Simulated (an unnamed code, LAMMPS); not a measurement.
# Glassy 45P2O5-55ZnO (mol %) (85 atoms): where an added charge goes, part 2 of 5

Does an extra electron or hole in glassy 45P2O5-55ZnO (mol %) (85 atoms) stay spread out, or do the atoms trap it?

unnamed code; Kohn-Sham DFT, PBE, PAW (set soft_1), plane waves.

The cell: 18 P, 11 Zn and 56 O. The quench rate of 500 K/ps far exceeds what a furnace or splat quench reaches. The network of bonds at the start is that of the classical potential that made the cell. Only the Γ point is sampled, in a cell whose shortest periodic width is 11 Å.

So far. Step 2 (Single point at the start): The r.m.s. force at the start is 1.2 eV/Å.

## Step 3: Relaxation

The atoms are relaxed in the fixed cell, aiming at the force tolerance of the input.

Input file input.yaml:

```yaml
crystal:
  lattice:
    - [10.5564, 0.0, 0.0]
    - [0.0, 10.5564, 0.0]
    - [0.0, 0.0, 10.5564]
  atoms:
    [... the 85 atom lines of step 2 ...]
kpoints:
  mp_grid: { grid: [1, 1, 1] }
hamiltonian:
  xc: pbe
  pseudopotentials: { kind: paw, paw: { folder: soft_1 } }
scf:
  occupations: { method: fermi_dirac, width: 0.05 }
output:
  forces: true
relax:
  f_tol: 0.05
  max_steps: 120
```

Launch:

```bash
dft run input.yaml --threads 4 --pin off --max-ram 8192MiB --backend cpu --events-out ev --progress --plain --runs-dir out
```

Numbers of over 12 decimals in the logs are rounded to 6 here.

The program printed:

```text
[...]
Crystal: 85 atoms, lattice volume = 1176.380 Å³
Basis set: ecut = 420 eV, 22983 PW (Γ), exchange–correlation on 144×144×144 points (8 copies of the dense FFT grid, shifted against one another)
Bands: 364, of which v1, the nominal top of the filled ones, is band 279 counted from 1 (278 counted from 0)
Symmetry: 1 space group operations
[...]
k-points: 1
[...]
SCF iter   1: F=—  HF=-81957.058530 eV  |F-HF|=—  |Δ(HF+E_count)|=         —  Δρ=1.27e-1  dr2=1.70e2  ethr=3.10e-3  ⟨swp⟩=6.0  Hψ=1732  notcnv=0  defer=72
[...]
SCF iter   9: F=—  HF=-81902.746873 eV  |F-HF|=—  |Δ(HF+E_count)|=   8.35e-5  Δρ=1.60e-4  dr2=1.82e-4  ethr=1.49e-7  ⟨swp⟩=2.0  Hψ=553  notcnv=0  defer=76
SCF iter  10: F=-81902.746811 eV  HF=-81902.746822 eV  |F-HF|=1.02e-5  |Δ(HF+E_count)|=   5.10e-5  Δρ=4.36e-5  dr2=2.08e-5  ethr=1.12e-8  ⟨swp⟩=3.0  Hψ=1475  notcnv=0
SCF 1 converged in 10 iterations: F = -81902.746811 eV  dr2 = 2.08e-5
[...]
relax step   1: F+E_penalty+E_count = -81902.74681136 eV  Δ(F+E_penalty+E_count) = +0.000e0 eV  max|allowed force component| = 4.139e0 eV/Å  Δτ_max = 0.0000 Å  (10 SCF iters, dr2 threshold 6.25e-5 eV, accepted)
[...]
relax step   2: F+E_penalty+E_count = -81905.32360907 eV  Δ(F+E_penalty+E_count) = -2.577e0 eV  max|allowed force component| = 2.814e0 eV/Å  Δτ_max = 0.0949 Å  (7 SCF iters, dr2 threshold 1.00e-4 eV, accepted)
[...]
relax step   3: F+E_penalty+E_count = -81908.23739203 eV  Δ(F+E_penalty+E_count) = -2.914e0 eV  max|allowed force component| = 8.864e-1 eV/Å  Δτ_max = 0.1916 Å  (8 SCF iters, dr2 threshold 1.00e-4 eV, accepted)
relax step   4: F+E_penalty+E_count = -81908.88490162 eV  Δ(F+E_penalty+E_count) = -6.475e-1 eV  max|allowed force component| = 1.828e0 eV/Å  Δτ_max = 0.2000 Å  (7 SCF iters, dr2 threshold 7.80e-5 eV, accepted)
relax step   5: F+E_penalty+E_count = -81909.18437161 eV  Δ(F+E_penalty+E_count) = -2.995e-1 eV  max|allowed force component| = 5.942e-1 eV/Å  Δτ_max = 0.1159 Å  (6 SCF iters, dr2 threshold 1.00e-4 eV, accepted)
relax step   6: F+E_penalty+E_count = -81909.39120988 eV  Δ(F+E_penalty+E_count) = -2.068e-1 eV  max|allowed force component| = 5.437e-1 eV/Å  Δτ_max = 0.2000 Å  (8 SCF iters, dr2 threshold 3.73e-5 eV, accepted)
relax step   7: F+E_penalty+E_count = -81909.49432453 eV  Δ(F+E_penalty+E_count) = -1.031e-1 eV  max|allowed force component| = 3.744e-1 eV/Å  Δτ_max = 0.0797 Å  (6 SCF iters, dr2 threshold 3.12e-5 eV, accepted)
relax step   8: F+E_penalty+E_count = -81909.58276620 eV  Δ(F+E_penalty+E_count) = -8.844e-2 eV  max|allowed force component| = 2.822e-1 eV/Å  Δτ_max = 0.1368 Å  (6 SCF iters, dr2 threshold 6.65e-5 eV, accepted)
relax step   9: F+E_penalty+E_count = -81909.67962534 eV  Δ(F+E_penalty+E_count) = -9.686e-2 eV  max|allowed force component| = 3.416e-1 eV/Å  Δτ_max = 0.1944 Å  (7 SCF iters, dr2 threshold 3.78e-5 eV, accepted)
relax step  10: F+E_penalty+E_count = -81909.73206296 eV  Δ(F+E_penalty+E_count) = -5.244e-2 eV  max|allowed force component| = 3.242e-1 eV/Å  Δτ_max = 0.0600 Å  (6 SCF iters, dr2 threshold 6.63e-5 eV, accepted)
relax step  11: F+E_penalty+E_count = -81909.79694710 eV  Δ(F+E_penalty+E_count) = -6.488e-2 eV  max|allowed force component| = 1.838e-1 eV/Å  Δτ_max = 0.0786 Å  (6 SCF iters, dr2 threshold 9.47e-5 eV, accepted)
relax step  12: F+E_penalty+E_count = -81909.84219899 eV  Δ(F+E_penalty+E_count) = -4.525e-2 eV  max|allowed force component| = 3.050e-1 eV/Å  Δτ_max = 0.1124 Å  (7 SCF iters, dr2 threshold 1.09e-5 eV, accepted)
relax step  13: F+E_penalty+E_count = -81909.89153641 eV  Δ(F+E_penalty+E_count) = -4.934e-2 eV  max|allowed force component| = 6.962e-1 eV/Å  Δτ_max = 0.2000 Å  (7 SCF iters, dr2 threshold 2.99e-5 eV, accepted)
relax step  14: F+E_penalty+E_count = -81909.93514090 eV  Δ(F+E_penalty+E_count) = -4.360e-2 eV  max|allowed force component| = 4.821e-1 eV/Å  Δτ_max = 0.1954 Å  (7 SCF iters, dr2 threshold 1.00e-4 eV, accepted)
relax step  15: F+E_penalty+E_count = -81910.01057107 eV  Δ(F+E_penalty+E_count) = -7.543e-2 eV  max|allowed force component| = 4.108e-1 eV/Å  Δτ_max = 0.0919 Å  (6 SCF iters, dr2 threshold 1.00e-4 eV, accepted)
relax step  16: F+E_penalty+E_count = -81910.11143146 eV  Δ(F+E_penalty+E_count) = -1.009e-1 eV  max|allowed force component| = 3.981e-1 eV/Å  Δτ_max = 0.2000 Å  (7 SCF iters, dr2 threshold 8.09e-5 eV, accepted)
relax step  17: F+E_penalty+E_count = -81910.21351784 eV  Δ(F+E_penalty+E_count) = -1.021e-1 eV  max|allowed force component| = 4.835e-1 eV/Å  Δτ_max = 0.1957 Å  (7 SCF iters, dr2 threshold 1.00e-4 eV, accepted)
relax step  18: F+E_penalty+E_count = -81910.26100448 eV  Δ(F+E_penalty+E_count) = -4.749e-2 eV  max|allowed force component| = 4.212e-1 eV/Å  Δτ_max = 0.1951 Å  (7 SCF iters, dr2 threshold 1.00e-4 eV, accepted)
relax step  19: F+E_penalty+E_count = -81910.32740346 eV  Δ(F+E_penalty+E_count) = -6.640e-2 eV  max|allowed force component| = 3.737e-1 eV/Å  Δτ_max = 0.2000 Å  (6 SCF iters, dr2 threshold 1.00e-4 eV, accepted)
relax step  20: F+E_penalty+E_count = -81910.35649628 eV  Δ(F+E_penalty+E_count) = -2.909e-2 eV  max|allowed force component| = 2.509e-1 eV/Å  Δτ_max = 0.0696 Å  (6 SCF iters, dr2 threshold 1.00e-4 eV, accepted)
relax step  21: F+E_penalty+E_count = -81910.37400747 eV  Δ(F+E_penalty+E_count) = -1.751e-2 eV  max|allowed force component| = 1.093e-1 eV/Å  Δτ_max = 0.0320 Å  (5 SCF iters, dr2 threshold 2.84e-5 eV, accepted)
relax step  22: F+E_penalty+E_count = -81910.36682110 eV  Δ(F+E_penalty+E_count) = +7.186e-3 eV  max|allowed force component| = 2.715e-1 eV/Å  Δτ_max = 0.2000 Å  (11 SCF iters, rejected (line search))
relax step  23: F+E_penalty+E_count = -81910.40146110 eV  Δ(F+E_penalty+E_count) = -2.745e-2 eV  max|allowed force component| = 8.131e-2 eV/Å  Δτ_max = 0.0963 Å  (10 SCF iters, accepted)
relax step  24: F+E_penalty+E_count = -81910.41277248 eV  Δ(F+E_penalty+E_count) = -1.131e-2 eV  max|allowed force component| = 1.607e-1 eV/Å  Δτ_max = 0.0971 Å  (10 SCF iters, accepted)
relax step  25: F+E_penalty+E_count = -81910.39473694 eV  Δ(F+E_penalty+E_count) = +1.804e-2 eV  max|allowed force component| = 4.876e-1 eV/Å  Δτ_max = 0.1500 Å  (7 SCF iters, dr2 threshold 1.43e-5 eV, rejected (line search))
relax step  26: F+E_penalty+E_count = -81910.42433629 eV  Δ(F+E_penalty+E_count) = -1.156e-2 eV  max|allowed force component| = 4.679e-2 eV/Å  Δτ_max = 0.0716 Å  (9 SCF iters, accepted)
relax step  27: F+E_penalty+E_count = -81910.42728292 eV  Δ(F+E_penalty+E_count) = -2.947e-3 eV  max|allowed force component| = 7.115e-2 eV/Å  Δτ_max = 0.0726 Å  (9 SCF iters, accepted)
relax step  28: F+E_penalty+E_count = -81910.42935900 eV  Δ(F+E_penalty+E_count) = -2.076e-3 eV  max|allowed force component| = 7.256e-2 eV/Å  Δτ_max = 0.0410 Å  (8 SCF iters, accepted)
relax step  29: F+E_penalty+E_count = -81910.43118494 eV  Δ(F+E_penalty+E_count) = -1.826e-3 eV  max|allowed force component| = 4.154e-2 eV/Å  Δτ_max = 0.0223 Å  (5 SCF iters, dr2 threshold 5.27e-6 eV, accepted)
[...]
relax step  30: F+E_penalty+E_count = -81910.43118845 eV  Δ(F+E_penalty+E_count) = -3.507e-6 eV  max|allowed force component| = 4.145e-2 eV/Å  Δτ_max = 0.0000 Å  (5 SCF iters, accepted)
SCF converged after 5 iterations
Free energy (F): -81910.431188 eV
[...]
Internal energy: -81910.431188 eV  (E = F + TS)
E sigma→0 (E₀):  -81910.431188 eV
Fermi energy:    4.599544 eV
[...]
Σ components = -81910.431188   (vs F -81910.431188, Δ=0.00e0)
--- Forces (eV/Å), atoms counted from 1 ---
  atom   1  P      0.00144765    -0.01096938    -0.00402650
  atom   2  P     -0.01344576     0.00064305     0.01289345
  atom   3  P      0.00374153     0.01520865    -0.00361542
  atom   4  P     -0.00678482     0.00585540     0.00703730
[...]
atom  85  O     -0.00045302     0.01166836    -0.00203481
  max |Σ_I F_I| component: 2.39e-5 eV/Å
--- Relaxed structure (30 steps of the walk, 28 accepted, 0 SCFs on fresh bases) ---
  F+E_penalty+E_count = -81910.43118845 eV   max|allowed force component| = 4.145e-2 eV/Å
  atoms:
    - { symbol: P, position: [0.709794, 0.012243, 0.880721] }
    - { symbol: P, position: [0.713995, 0.857758, 0.369437] }
    - { symbol: P, position: [0.134066, 0.111108, 0.927440] }
    - { symbol: P, position: [0.649248, 0.250945, 0.255517] }
[...]
- { symbol: O, position: [0.428132, 1.039372, 0.691499] }
```

The job ended after 5 min (4 threads of Arm Neoverse V1, shared host; peak memory 1.5 GiB; 19 min of CPU time).

The relaxation converged after 30 steps, 7.68 eV below its start, with a largest force component of 0.041 eV/Å.

## Step 4: Single point at the relaxed geometry

One more single point at the end of the walk gives the fuller output and checks the residual forces.

Input file input.yaml:

```yaml
crystal:
  lattice:
    - [10.5564, 0.0, 0.0]
    - [0.0, 10.5564, 0.0]
    - [0.0, 0.0, 10.5564]
  atoms:
    - { symbol: P, position: [0.70979, 0.01224, 0.88072] }
    - { symbol: P, position: [0.714, 0.85776, 0.36944] }
    - { symbol: P, position: [0.13407, 0.11111, 0.92744] }
    - { symbol: P, position: [0.64925, 0.25094, 0.25552] }
    - { symbol: P, position: [0.38976, 0.13683, 0.33558] }
    - { symbol: P, position: [0.19997, 0.47082, 0.80689] }
    [... 73 atom lines left out ...]
    - { symbol: O, position: [0.81729, 0.91709, 0.2525] }
    - { symbol: O, position: [0.14967, 0.71988, 0.98985] }
    - { symbol: O, position: [0.97607, 0.55146, 0.59314] }
    - { symbol: O, position: [0.30495, 0.24849, 0.35055] }
    - { symbol: O, position: [0.48449, 0.70627, 0.53846] }
    - { symbol: O, position: [0.42813, 0.03937, 0.6915] }
kpoints:
  mp_grid: { grid: [1, 1, 1] }
hamiltonian:
  xc: pbe
  pseudopotentials: { kind: paw, paw: { folder: soft_1 } }
scf:
  occupations: { method: fermi_dirac, width: 0.05 }
output:
  forces: true
  stress: true
  populations: true
  dos:
    method: { smearing: { sigma: 0.15 } }
    de: 0.1
    projected: { site_lists: { O: [O], P: [P], Zn: [Zn] } }
  eigenvalues: true
  write_density: true
  write_potential: true
  volumetric_format: npy
```

The program printed:

```text
[...]
Crystal: 85 atoms, lattice volume = 1176.380 Å³
Basis set: ecut = 420 eV, 22983 PW (Γ), exchange–correlation on 144×144×144 points (8 copies of the dense FFT grid, shifted against one another)
Bands: 364, of which v1, the nominal top of the filled ones, is band 279 counted from 1 (278 counted from 0)
Symmetry: 1 space group operations
[...]
k-points: 1
[...]
SCF iter   1: F=—  HF=-81957.437640 eV  |F-HF|=—  |Δ(HF+E_count)|=         —  Δρ=1.23e-1  dr2=1.53e2  ethr=3.10e-3  ⟨swp⟩=7.0  Hψ=1626  notcnv=0  defer=73
[...]
SCF iter  14: F=-81910.431181 eV  HF=-81910.431181 eV  |F-HF|=7.66e-8  |Δ(HF+E_count)|=   1.05e-7  Δρ=2.83e-6  dr2=7.43e-8  ethr=1.79e-11  ⟨swp⟩=26.0  Hψ=4243  notcnv=0
SCF 1 converged in 14 iterations: F = -81910.431181 eV  dr2 = 7.43e-8
[...]
WARN: The input density's exchange-correlation potential varies sharply where the density is thin. Do not read a vacuum level from v_tot or v_xc, or from such a field of the output density. On a cell that repeats whose density bears no net charge and no dipole along the vacuum's axis use v_es (v_loc + v_h of the components); [...]
SCF converged after 14 iterations
Free energy (F): -81910.431181 eV
[...]
Internal energy: -81910.431181 eV  (E = F + TS)
E sigma→0 (E₀):  -81910.431181 eV
Fermi energy:    4.599609 eV
[...]
--- Forces (eV/Å), atoms counted from 1 ---
  atom   1  P      0.00436813    -0.00754958    -0.00382158
  atom   2  P     -0.01680853     0.00000573     0.00966991
  atom   3  P      0.00261032     0.01299939    -0.00396725
  atom   4  P     -0.00838717     0.01035455     0.00653401
  atom   5  P     -0.00811347     0.00340744    -0.01830784
  atom   6  P     -0.01230304    -0.01530625    -0.01034652
  atom   7  P     -0.02579952    -0.00924776    -0.00044640
  atom   8  P     -0.00841571    -0.00703681     0.00078325
  atom   9  P      0.00022353     0.03344021     0.00139735
  atom  10  P      0.00557469    -0.00812595    -0.02204832
  atom  11  P     -0.01350994     0.00005522     0.00233877
  atom  12  P      0.01018061     0.00889729    -0.00175626
  atom  13  P     -0.00137331    -0.03231334    -0.00873932
  atom  14  P     -0.01075259     0.01468649    -0.00733989
[...]
atom  84  O     -0.00298784     0.00981537     0.00670491
  atom  85  O     -0.00124794     0.01287244    -0.00307508
  max |Σ_I F_I| component: 1.93e-5 eV/Å
--- Stress (GPa, compression-positive) ---
       -0.326087       0.317088       0.683452
        0.317089      -1.092808      -0.139012
        0.683452      -0.139011      -2.100473
  P = ⅓ Tr σ = -1.1731 GPa (-11.731 kbar)
--- Band table (eV) ---
[...]
--- Löwdin populations: 85 sites ---
  site symbol       q [e]
     0      P      2.9157
     1      P      2.9323
     2      P      2.9731
[...]
84      O      6.8606
  spilling = 0.014516 (of n_electrons = 558.000000)
```

Wall time 27 s (4 threads); peak memory 1.5 GiB; 1.7 min of CPU time.

The program notes that the exchange-correlation potential is rough where the density is thin.

Numbers from this run:

```yaml
free_energy: -81910.4312 eV
free_energy_per_atom: -963.6521 eV/atom
scf_cycles: 14
pressure: -1.173 GPa
r_m_s_force_component: 0.00993 eV/Å
longest_force: 0.04619 eV/Å
fermi_energy: 4.6 eV
spacing_of_highest_filled_and_lowest_empty_level: 3.129 eV
spilling_of_the_projection: 0.01452
```

Löwdin charges by element and coordination (they lack the spilled electrons, 0.095 e an atom on average):

```csv
element,coordination,atoms,mean charge (e),spread,least,most
O,all,56,-0.833,0.0969,-0.980,-0.676
O,1,4,-0.796,0.0262,-0.837,-0.768
O,2,45,-0.819,0.0963,-0.942,-0.676
O,3,7,-0.944,0.0271,-0.980,-0.911
P,all,18,2.10,0.0412,2.03,2.20
Zn,all,11,1.54,0.0136,1.52,1.56
Zn,3,1,1.52,0,1.52,1.52
Zn,4,10,1.54,0.0129,1.52,1.56
```

Density of states as counts of states in windows of 1 eV (from the Fermi level), total and the larger projections:

```csv
from (eV),to (eV),total,O p,Zn d,P p
-10,-9,5.6,3.2,0.5,0.3
-9,-8,31.3,18.4,5.3,3.1
-8,-7,42.1,22.3,13.0,3.4
-7,-6,81.1,28.2,46.8,2.4
-6,-5,65.5,31.8,27.1,2.3
-5,-4,55.4,41.3,8.7,2.0
-4,-3,61.2,52.7,4.4,1.7
-3,-2,57.2,52.2,2.6,0.8
-2,-1,13.1,12.2,0.5,0.1
-1,1,0.0,0.0,0.0,0.0
1,2,2.0,0.1,0.0,0.1
2,3,5.4,0.7,0.0,0.6
3,4,10.8,1.4,0.0,1.2
4,5,17.0,2.4,0.0,2.8
```

Between -25 and -10 eV lie 146 more states.

The levels nearest the highest filled one (over half full), pooled over k-points and spins:

```
level less the highest filled one (eV)  occupation
                                -0.406           2
                                -0.354           2
                                -0.294           2
                               -0.0656           2
                               -0.0305           2
                                     0           2
                                  3.13           0
                                  4.20           0
                                  4.38           0
                                  4.54           0
                                  4.76           0
                                  4.94           0
```

Valence density in the ab plane at fractional z = 0.112, with atoms of P and Zn and O within 0.2 Å of it. It is the smooth field of the valence electrons, not physical close to the nuclei.

Ten steps, logarithmic in the rise over the least value, from '0' (0 e/Å³) to '9' (22 e/Å³), each cell a mean:
```
000000000000000000000011222221
210000000001110000000012211233
531112210113443100000001222456
642222211125764200000000112467
543222210124664200000000001246
321122100012332210000000000112
122222100000123552111100000001
123221000000126995223320000000
122210000112226994234431000000
111100000133323442234421000000
000000000233321110012210000000
000000111222210000000000000000
000012333222110000000000000000
100013565422221100000000000001
310014665322333210000000000134
531012343212344310011100001367
631000111001233210133320001467
431100000000011001356641001245
323332100000000001357742000123
234554200000000000135421001222
234664200000000000011100024543
222443100000000000000000136764
101111000000000000000000136663
000000000000000000000001134432
```
Columns run along a (10.6 Å), rows up along b (10.6 Å). Atoms in or near the plane, at fractional coordinates: P at (0.87, 0.94), P at (0.10, 0.76), Zn at (0.52, 0.66), O at (0.97, 0.32), O at (0.98, 0.85), O at (0.91, 0.08), O at (0.68, 0.23), O at (0.42, 0.83).

Electrostatic potential energy in the ab plane at fractional z = 0.112, with atoms of P and Zn and O within 0.2 Å of it. With pseudopotentials it is smooth inside the atoms' cores, unlike the true potential.

Values in eV, 13 rows by 16 columns, each cell a mean:
```
  6   8   9   8   7   7   8   9  10  10  10   7  -6 -41 -41  -9
-17   1   3   5   6   4 -15  -9   9  10  10   8   2 -19 -23 -32
-26 -36 -25   2   6   5 -21 -17   6   8   9   9   8   6   3 -19
-14 -38 -27   2   8   9   6 -11 -26  -8   7   9  10   9   9   6
  5   0   3   7   9   9   5 -26 -42 -23  -3  -7   9  10  10   9
  8   7   8   9   9   4   0   1  -7   2   6   4  10  10   9   9
  6   5   7   5   1  -7   0   7   9   9  10  10  10   9   9   8
  6   6   5 -26 -26 -19  -7   4   9  10   9  10  10  10   9   4
-14   8   9  -1  -1   4   3  -9   7   9   7   8  10  10   0 -32
-13   2   8  10  10  10  10  10  10   8 -21 -24   7  10   5 -17
-32 -20 -19   7  10  10  10  10  10   9  -8 -11   9   9   3 -14
 -5  -7 -12   8  10  10  10  10  10  10  10  10   9  -1 -33 -21
  6   8   9   9   9   9   9  10  10  10  10   8   4 -13 -31  -8
```
Columns run along a (10.6 Å; values clipped at the 3rd and 97th percentile), rows up along b (10.6 Å). Atoms in or near the plane, at fractional coordinates: P at (0.87, 0.94), P at (0.10, 0.76), Zn at (0.52, 0.66), O at (0.97, 0.32), O at (0.98, 0.85), O at (0.91, 0.08), O at (0.68, 0.23), O at (0.42, 0.83).

Between filled and empty levels lie 3.13 eV (at Γ alone); a semilocal functional tends to put such gaps too low. In a disordered cell it changes from sample to sample, and tail or defect levels can set it. Mean Löwdin charges: O -0.83, P +2.10, Zn +1.54 e (they miss 1.5 % of the electrons, so they add up to more than the cell's charge).

(Continued in part 3 of 5.)

[Logs are printed without paths, hosts, clocks, repeated set-up lines and the standing remarks that a program may print on its own settings, such as how far it seeks lower states.]

[Hosts, paths, dates, database ids (printed as entryN), source tags and the programs' standing remarks are cut or masked in the printed files.]
